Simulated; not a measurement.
# MnSe (Fm-3m): from the cell to its phonons, part 2 of 3

Task: relax MnSe (Fm-3m), then find its harmonic phonons.

DFT PBEsol, scalar-relativistic, plane waves, PAW; PAW set soft_1.

So far. Step 3 (A magnetic order at the starting cell, 4 atoms): At this level the gap is 0.58 eV on the k-mesh of the self-consistent run, which can miss the band edges. The cell carries a net spin moment of 0.00 μB and an absolute one of 8.89 μB, so the moments cancel. Step 5 (The orders compared): The start carried on is the antiferromagnetic, q = (0.5, 0.5, 0.5) one.

The database entry behind the starting cell differs from later determinations by our own check (about 0.4 % short), so it need not match the best structure at ambient conditions.

**6. Bringing the structure to rest**

Harmonic phonons are second derivatives at a point where the forces vanish, and they are wanted at zero stress, so atoms and cell are relaxed first.

input.yaml reads:

```yaml
crystal:
  lattice:
    - [2.72, 0.0, -2.72]
    - [2.72, -2.72, 0.0]
    - [-2.72, -2.72, -5.44]
  atoms:
    - { symbol: Mn, position: [0.0, 0.5, 0.5], spin: -4.61 }
    - { symbol: Mn, position: [0.0, 0.0, 0.0], spin: 4.61 }
    - { symbol: Se, position: [0.5, 0.25, 0.75] }
    - { symbol: Se, position: [0.5, 0.75, 0.25] }
kpoints:
  mp_grid: { grid: [12, 12, 12] }
hamiltonian:
  xc: pbesol
  pseudopotentials: { kind: paw, paw: { folder: soft_1 }, xc_functional: pbe }
scf:
  occupations: { method: gaussian, width: 0.02 }
output:
  forces: true
  stress: true
  eigenvalues: true
  populations: true
  write_density: true
  write_potential: true
  elf: true
  volumetric_format: npy
magnetization:
  spin_polarized: true
relax:
  adjacent_minimum: "off"
  f_tol: 0.005
  max_steps: 80
  cell: { stress_tol: 0.05 }
```

Command:

```bash
dft run input.yaml --threads 4 --pin off --max-ram 10240MiB --backend cpu --events-out ev --progress --plain --runs-dir out
```

Numbers of over 12 decimals in the logs are rounded to 6 here.

The program printed:

```text
[...]
Crystal: 4 atoms, lattice volume = 80.495 Å³
Basis set: ecut = 420 eV, 1527 PW (Γ), exchange–correlation on 54×54×90 points (8 copies of the dense FFT grid, shifted against one another)
Bands: 43, of which v1, the nominal top of the filled ones, is band 31 counted from 1 (30 counted from 0)
Symmetry: 12 space group operations
[...]
k-points: 189 of 1728
[...]
Starting moments: Σ|m| = 9.22 μB on 2 of 4 sites
[...]
SCF iter   1: F=—  HF=-18588.320955 eV  |F-HF|=—  |Δ(HF+E_count)|=         —  Δρ=6.83e-2 (↑6.83e-2 ↓6.83e-2)  dr2=1.52e1  dr2_m=6.61e-2  M=0.000 μB ∫|m|=8.494 μB  β_m=0.30  ethr=3.10e-3  ⟨swp⟩=4.8  Hψ=56249  notcnv=0  defer=37
[...]
SCF iter  13: F=-18586.952233 eV  HF=-18586.952233 eV  |F-HF|=1.92e-9  |Δ(HF+E_count)|=  4.29e-10  Δρ=8.47e-7 (↑8.47e-7 ↓7.32e-7)  dr2=1.92e-9  dr2_m=1.86e-11  M=0.000 μB ∫|m|=8.882 μB  ethr=8.73e-12  ⟨swp⟩=9.6  Hψ=106635  notcnv=0
SCF 1 converged in 13 iterations: F = -18586.952233 eV  dr2 = 1.92e-9
[...]
relax step   1: F+E_penalty+E_count = -18586.95223286 eV  Δ(F+E_penalty+E_count) = +0.000e0 eV  max|allowed force component| = 5.160e-6 eV/Å  Δτ_max = 0.0000 Å  P = -5.173 GPa  Ω = 80.495 Å³  (13 SCF iters, dr2 threshold 1.00e-7 eV, accepted)
Crystal: 4 atoms, lattice volume = 72.603 Å³
Basis set: ecut = 420 eV, 1443 PW (Γ), exchange–correlation on 54×54×90 points (8 copies of the dense FFT grid, shifted against one another)
[...]
Starting moments: Σ|m| = 9.22 μB on 2 of 4 sites; this step starts from the density that it was given
[...]
iter 1 solved again at ethr=2.22e-4 eV; its pass at ethr=3.10e-3 eV (dr2=1.38e-1 eV) is discarded
[...]
SCF iter   9: F=-18587.055181 eV  HF=-18587.055182 eV  |F-HF|=9.47e-8  |Δ(HF+E_count)|=   1.04e-8  Δρ=7.04e-6 (↑7.04e-6 ↓5.03e-6)  dr2=1.03e-7  dr2_m=2.54e-9  M=0.000 μB ∫|m|=8.576 μB  ethr=2.49e-10  ⟨swp⟩=8.7  Hψ=112457  notcnv=0
SCF 2 converged in 9 iterations: F = -18587.055181 eV  dr2 = 1.03e-7
relax step   2: F+E_penalty+E_count = -18587.05518149 eV  Δ(F+E_penalty+E_count) = -1.029e-1 eV  max|allowed force component| = 3.692e-5 eV/Å  Δτ_max = 0.0000 Å  P = +1.719 GPa  Ω = 72.603 Å³  energy of the carried Pulay correction = +3.141e-3 eV  (9 SCF iters, dr2 threshold 4.00e-7 eV, accepted)
Crystal: 4 atoms, lattice volume = 74.423 Å³
[...]
SCF iter   8: F=-18587.062873 eV  HF=-18587.062873 eV  |F-HF|=4.03e-8  |Δ(HF+E_count)|=   2.40e-8  Δρ=4.32e-6 (↑4.28e-6 ↓4.32e-6)  dr2=5.53e-8  dr2_m=1.03e-9  M=0.000 μB ∫|m|=8.657 μB  ethr=4.26e-11  ⟨swp⟩=5.1  Hψ=86955  notcnv=0
the search or the solves at the SCF's close seem to have found levels that the self-consistency loop had missed (the run counts 2). By its estimate they hold under 1e-12 electrons; where the run keeps them, the occupations were computed again with them
SCF 3 converged in 8 iterations: F = -18587.062873 eV  dr2 = 5.53e-8
[...]
relax step   3: F+E_penalty+E_count = -18587.06287311 eV  Δ(F+E_penalty+E_count) = -7.692e-3 eV  max|allowed force component| = 4.579e-5 eV/Å  Δτ_max = 0.0000 Å  P = -0.199 GPa  Ω = 74.423 Å³  energy of the carried Pulay correction = +2.388e-3 eV  (8 SCF iters, dr2 threshold 4.00e-7 eV, accepted)
[...]
relax step   4: F+E_penalty+E_count = -18587.06307536 eV  Δ(F+E_penalty+E_count) = -2.023e-4 eV  max|allowed force component| = 4.941e-6 eV/Å  Δτ_max = 0.0000 Å  P = -0.006 GPa  Ω = 74.230 Å³  energy of the carried Pulay correction = +2.467e-3 eV  (6 SCF iters, dr2 threshold 1.08e-7 eV, accepted)
[...]
SCF iter   9: F=-18587.060472 eV  HF=-18587.060472 eV  |F-HF|=7.28e-12  |Δ(HF+E_count)|=    0.00e0  Δρ=3.77e-8 (↑3.72e-8 ↓3.77e-8)  dr2=2.55e-12  dr2_m=1.08e-13  M=0.000 μB ∫|m|=8.649 μB  ethr=1.00e-12  ⟨swp⟩=3.7  Hψ=58151  notcnv=0
SCF 5 converged in 9 iterations: F = -18587.060472 eV  dr2 = 2.55e-12
relax step   5: F+E_penalty+E_count = -18587.06047201 eV  Δ(F+E_penalty+E_count) = +2.603e-3 eV  max|allowed force component| = 4.464e-6 eV/Å  Δτ_max = 0.0000 Å  P = +0.005 GPa  Ω = 74.230 Å³  stress off target by 5.03e-3 GPa  SCF on the basis re-selected at this cell (its energy is not comparable with the rows above)  (9 SCF iters)
basis re-selected at this cell: Δ(F+E_penalty+E_count) = +2.603e-3 eV, ΔP = +0.010 GPa vs the last step (what re-selecting the basis moved, of the pressure what is left beyond the Pulay correction that the steps carried, after the strain that the cell walked since its last selection, with what the two solves' SCF thresholds leave and, on support functions, any second-order correction that the steps lacked; it is no m [...]
SCF converged after 9 iterations
Magnetization: 0.0000 μB (31.0000 up, 31.0000 down)
Absolute magnetization: 8.6536 μB (∫|ρ↑−ρ↓|, with the PAW one-centre terms)
[...]
Per-site moments (μB) at R_I (Å): [(-4.058083, 1.092108), (4.058082, 1.092108), (1.0776707080791398e-7, 1.092108), (1.0776707107477577e-7, 1.092108)]
Free energy (F): -18587.060472 eV
[...]
Internal energy: -18587.060472 eV  (E = F + TS)
E sigma→0 (E₀):  -18587.060472 eV
Fermi energy:    12.043580 eV
[...]
--- Stress (GPa, compression-positive) ---
        0.004601      -0.000431      -0.000431
       -0.000431       0.004601      -0.000431
       -0.000431      -0.000431       0.004601
  P = ⅓ Tr σ = 0.0046 GPa (0.046 kbar)
--- Band table (eV; the first three rows and the last of 378) ---
  k-point 0 ↑: bands = [... 27 lower, 10.4203, 10.6012, 10.6012, 10.6512, 12.6451, 12.6451, 12.7538, 14.0269, ... 8 higher]
  k-point 1 ↑: bands = [... 27 lower, 10.1968, 10.4826, 10.8330, 10.8330, 12.6409, 12.6409, 12.7588, 14.1832, ... 8 higher]
  k-point 2 ↑: bands = [... 27 lower, 9.9225, 10.0982, 11.1312, 11.1312, 12.6293, 12.6293, 12.7436, 14.3154, ... 8 higher]
  k-point 188 ↓: bands = [... 27 lower, 9.3858, 9.4997, 10.4426, 10.8854, 12.7920, 12.9065, 13.1671, 13.3123, ... 8 higher]
--- Relaxed structure (4 steps of the walk, 4 accepted, 1 SCFs on fresh bases) ---
  F+E_penalty+E_count = -18587.06047201 eV   max|allowed force component| = 4.464e-6 eV/Å   (the final SCF, on the basis selected at the relaxed cell)
  cell:  # Å, volume = 74.2299 Å³
    - [2.651592, -6.071532165918825e-18, -2.651592]
    - [2.651592, -2.651592, -1.1275702593849246e-17]
    - [-2.635337, -2.635337, -5.286929]
  atoms:
    - { symbol: Mn, position: [-5.551115123125783e-17, 0.500000, 0.5] }
    - { symbol: Mn, position: [0, 0, 0] }
    - { symbol: Se, position: [0.500000, 0.250000, 0.750000] }
    - { symbol: Se, position: [0.500000, 0.750000, 0.250000] }
--- Löwdin populations: 4 sites ---
  site symbol       q [e]    m [muB]
     0     Mn     14.0711    -4.3020
     1     Mn     14.0711     4.3020
     2     Se     16.7860     0.0000
     3     Se     16.7860     0.0000
  spilling = 0.004609 (of n_electrons = 62.000000)
```

Elapsed: 95 s, on 4 threads of AMD EPYC 7B13 (Zen 3), shared host; peak memory 1.2 GiB; 5.9 min of CPU time.

Relaxation path:

| step | energy less that of the first step (eV) | largest force component (eV/Å) | pressure (GPa) | volume (Å³) |
| --- | --- | --- | --- | --- |
| 1 | 0.0000 | 0.0000 | -5.17 | 80.49 |
| 2 | -0.1029 | 0.0000 | 1.72 | 72.60 |
| 3 | -0.1106 | 0.0000 | -0.20 | 74.42 |
| 4 | -0.1108 | 0.0000 | -0.01 | 74.23 |
| 5* | -0.1082 | 0.0000 | 0.00 | 74.23 |

Relaxation steps marked * repeat the geometry before them on a plane-wave basis chosen anew for their cell, so energy and pressure can jump there.

Forces are held to the 12 operations that the run works with; a distortion that breaks them can't arise in this run.

| cell as run | before | after | change |
| --- | --- | --- | --- |
| a (Å) | 3.847 | 3.750 | -2.5 % |
| b (Å) | 3.847 | 3.750 | -2.5 % |
| c (Å) | 6.663 | 6.469 | -2.9 % |
| β (°) | 73.22 | 73.15 | -0.1 % |
| volume (Å³/atom) | 20.12 | 18.56 | -7.8 % |

The relaxed structure:

```xyz
4
Lattice="2.6516 0.0000 -2.6516 2.6516 -2.6516 0.0000 -2.6353 -2.6353 -5.2869" Properties=species:S:1:pos:R:3 pbc="T T T"
Mn    0.0081   -2.6435   -2.6435
Mn    0.0000    0.0000    0.0000
Se    0.0122   -2.6394   -5.2910
Se    2.6557   -2.6475   -2.6475
```

Numbers from this step:

```
absolute magnetization : 8.654 μB
site moments           : -4.058, 4.058, 1.08e-7, 1.08e-7 μB
pressure               : 0.004601 GPa
gap on the k-mesh      : 0.3121 eV
volume per atom        : 18.56 Å³
gap by spin            : 0.3121, 0.3121 eV
direct gap on mesh     : 0.6821 eV
```

Spin density in the bc plane at fractional x = 0.000, with atoms of Mn within 0.2 Å of it.

Values in e/Å³, 24 rows by 14 columns, each cell a mean:
```
 5.6  3.4  1.2  0.3  0.1  0.0  0.0  0.0  0.0  0.0  0.1  0.4  1.6  4.0
 2.1  1.4  0.6  0.2  0.1  0.0  0.0  0.0  0.0  0.0  0.1  0.3  0.7  1.6
 0.5  0.4  0.2  0.1  0.0  0.0  0.0  0.0  0.0  0.0  0.0  0.1  0.2  0.4
 0.1  0.1  0.1  0.0  0.0  0.0  0.0  0.0  0.0  0.0  0.0  0.0  0.1  0.1
 0.0  0.0  0.0  0.0  0.0  0.0  0.0  0.0  0.0  0.0  0.0  0.0  0.0  0.0
 0.0  0.0  0.0  0.0  0.0  0.0  0.0  0.0  0.0  0.0  0.0  0.0  0.0  0.0
 0.0  0.0  0.0  0.0  0.0  0.0  0.0  0.0  0.0  0.0  0.0  0.0  0.0  0.0
 0.0  0.0  0.0  0.0  0.0 -0.1 -0.1 -0.1 -0.1  0.0  0.0  0.0  0.0  0.0
 0.0  0.0  0.0  0.0 -0.1 -0.2 -0.3 -0.4 -0.3 -0.2 -0.1  0.0  0.0  0.0
 0.0  0.0  0.0 -0.1 -0.2 -0.5 -1.1 -1.4 -0.9 -0.4 -0.2  0.0  0.0  0.0
 0.0  0.0  0.0 -0.1 -0.4 -1.3 -3.5 -4.5 -2.8 -0.9 -0.3 -0.1  0.0  0.0
 0.0  0.0  0.0 -0.1 -0.5 -2.0 -5.9 -7.9 -4.6 -1.4 -0.4 -0.1  0.0  0.0
 0.0  0.0  0.0 -0.1 -0.4 -1.6 -4.5 -5.9 -3.5 -1.1 -0.3 -0.1  0.0  0.0
 0.0  0.0  0.0 -0.1 -0.2 -0.7 -1.6 -2.0 -1.3 -0.5 -0.2 -0.1  0.0  0.0
 0.0  0.0  0.0  0.0 -0.1 -0.2 -0.4 -0.5 -0.4 -0.2 -0.1  0.0  0.0  0.0
 0.0  0.0  0.0  0.0  0.0 -0.1 -0.1 -0.1 -0.1 -0.1  0.0  0.0  0.0  0.0
 0.0  0.0  0.0  0.0  0.0  0.0  0.0  0.0  0.0  0.0  0.0  0.0  0.0  0.0
 0.0  0.0  0.0  0.0  0.0  0.0  0.0  0.0  0.0  0.0  0.0  0.0  0.0  0.0
 0.0  0.0  0.0  0.0  0.0  0.0  0.0  0.0  0.0  0.0  0.0  0.0  0.0  0.0
 0.1  0.1  0.1  0.0  0.0  0.0  0.0  0.0  0.0  0.0  0.0  0.0  0.1  0.1
 0.3  0.3  0.1  0.1  0.0  0.0  0.0  0.0  0.0  0.0  0.0  0.1  0.2  0.3
 1.5  1.0  0.4  0.1  0.1  0.0  0.0  0.0  0.0  0.0  0.1  0.2  0.6  1.1
 4.7  2.9  1.0  0.3  0.1  0.0  0.0  0.0  0.0  0.0  0.1  0.4  1.4  3.4
 8.0  4.7  1.5  0.3  0.1  0.0  0.0  0.0  0.0  0.0  0.1  0.5  2.1  5.6
```
Columns run along b (3.7 Å), rows up along c (6.5 Å). Atoms in or near the plane, at fractional coordinates: Mn at (0.50, 0.50), Mn at (0.00, 0.00).

ELF in the bc plane at fractional x = 0.000, with atoms of Mn within 0.2 Å of it. It is the smooth field of the valence electrons, not physical close to the nuclei.

Ten even steps from '0' (0.12) to '9' (0.79), each cell a mean:
```
97510000000258
65300011100135
22000122210012
00000122210000
00000122210000
11000011100001
22100000000012
22100000000012
22100012100012
11000245420011
00002578741000
00002699852000
00002589741000
11001356520001
22100122200012
22100000000012
22100000000012
11000011100001
00000122210000
00000123210000
11000122210001
54200111100034
87410000000257
98510000000369
```
Columns run along b (3.7 Å), rows up along c (6.5 Å). Atoms in or near the plane, at fractional coordinates: Mn at (0.50, 0.50), Mn at (0.00, 0.00).

Electrostatic potential energy in the bc plane at fractional x = 0.000, with atoms of Mn within 0.2 Å of it. With pseudopotentials it is smooth inside the atoms' cores, unlike the true potential.

Values in eV, 24 rows by 14 columns, each cell a mean:
```
-64 -58 -36  -6   8  12  14  14  13  11   6 -15 -43 -60
-49 -40 -20   2  10  13  14  14  14  12   9  -4 -25 -43
-18 -12  -1   8  11  13  14  14  14  13  11   6  -4 -14
  5   7   9  12  13  14  14  14  14  14  13  11   9   6
 11  11  12  13  14  14  14  14  14  14  14  13  12  11
 13  13  14  14  14  14  14  14  14  14  14  14  14  13
 14  14  14  14  14  13  12  12  12  13  14  14  14  14
 14  14  14  13  12  10   9   8   9  11  12  13  14  14
 14  14  13  11   8   1  -8 -11  -6   3   9  12  13  14
 14  14  12   9   0 -18 -35 -40 -31 -13   3  10  13  14
 14  14  12   6 -11 -39 -59 -63 -54 -31  -6   9  12  14
 14  13  11   4 -18 -48 -66 -66 -63 -41 -12   8  12  14
 14  14  11   5 -14 -43 -63 -66 -59 -36  -9   8  12  14
 14  14  12   8  -3 -24 -43 -48 -39 -18   1  10  13  14
 14  14  13  11   7  -3 -14 -17 -11   0   8  12  13  14
 14  14  14  13  11   8   5   4   6   9  11  13  14  14
 14  14  14  14  13  12  12  11  12  13  13  14  14  14
 14  14  14  14  14  14  13  13  13  14  14  14  14  14
 12  12  13  14  14  14  14  14  14  14  14  14  13  12
  7   8  10  12  13  14  14  14  14  14  13  12  10   8
 -9  -4   4  10  12  13  14  14  14  13  12   8   2  -6
-41 -33 -14   4  10  13  14  14  14  12   9  -1 -19 -35
-62 -55 -33  -4   8  12  14  14  14  11   7 -13 -40 -58
-66 -62 -42  -9   7  12  14  14  13  11   5 -19 -49 -64
```
Columns run along b (3.7 Å; values clipped at the 3rd and 97th percentile), rows up along c (6.5 Å). Atoms in or near the plane, at fractional coordinates: Mn at (0.50, 0.50), Mn at (0.00, 0.00).

In this step the volume went from 20.12 to 18.56 Å³/atom.

**7. Tight relaxation**

Phonons need a cell at rest on their own settings, so the relaxation is repeated with tight tolerances on forces and stress, using the mesh and the filling of the phonon run that follows.

input.yaml, the sections that differ from step 6:

```yaml
crystal:
  lattice:
    - [2.6515919353, 0.0, -2.6515919353]
    - [2.6515919353, -2.6515919353, 0.0]
    - [-2.6353374303, -2.6353374303, -5.2869293655]
  atoms:
    - { symbol: Mn, position: [0.0, 0.5, 0.5], spin: -4.46 }
    - { symbol: Mn, position: [0.0, 0.0, 0.0], spin: 4.46 }
    - { symbol: Se, position: [0.4999999047, 0.2500000476, 0.7500001429] }
    - { symbol: Se, position: [0.5000000953, 0.7499999524, 0.2499998571] }
output:
  forces: true
  stress: true
  eigenvalues: true
  populations: true
relax:
  adjacent_minimum: "off"
  f_tol: 0.001
  max_steps: 60
  cell: { stress_tol: 0.01 }
# kpoints, hamiltonian, scf, magnetization: as in step 6
```

The program printed:

```text
[...]
Crystal: 4 atoms, lattice volume = 74.230 Å³
Basis set: ecut = 420 eV, 1443 PW (Γ), exchange–correlation on 54×54×90 points (8 copies of the dense FFT grid, shifted against one another)
Bands: 43, of which v1, the nominal top of the filled ones, is band 31 counted from 1 (30 counted from 0)
Symmetry: 12 space group operations
[...]
- { symbol: Mn, position: [0, 0, 0] }
    - { symbol: Se, position: [0.500000, 0.250000, 0.750000] }
    - { symbol: Se, position: [0.500000, 0.750000, 0.250000] }
--- Löwdin populations: 4 sites ---
  site symbol       q [e]    m [muB]
     0     Mn     14.0711    -4.3021
     1     Mn     14.0711     4.3021
     2     Se     16.7860     0.0000
     3     Se     16.7860     0.0000
  spilling = 0.004609 (of n_electrons = 62.000000)
[key lines of the parts left out:]
SCF converged after 5 iterations
Magnetization: 0.0000 μB (31.0000 up, 31.0000 down)
Free energy (F): -18587.060473 eV
Fermi energy:    12.042500 eV
P = ⅓ Tr σ = -0.0003 GPa (-0.003 kbar)
```

The job ended after 48 s (4 threads; peak memory 1.1 GiB).

Little changed from the start: no atom moved by 0.005 Å and no cell edge by 0.1 %.

Numbers from this step:

| Item | Value |
| --- | --- |
| site moments | -4.058, 4.058, 2.03e-7, 2.03e-7 μB |
| pressure | -2.88e-4 GPa |
| gap on the k-mesh | 0.3124 eV |
| gap by spin | 0.3124, 0.3124 eV |
| direct gap on mesh | 0.6824 eV |

The largest force component left is 0.0083 meV/Å and the pressure is 0.000 GPa, within the tolerances set. The cell now holds 18.56 Å³/atom. Within 0.01 Å the structure now has space group R-3m, not the Fm-3m of the start.

(Continued in part 3 of 3.)

[Logs are printed without paths, hosts, clocks, repeated set-up lines and the standing remarks that a program may print on its own settings, such as how far it seeks lower states.]

[Hosts, paths, dates, database ids (printed as entryN), source tags and the programs' standing remarks are cut or masked in the printed files.]
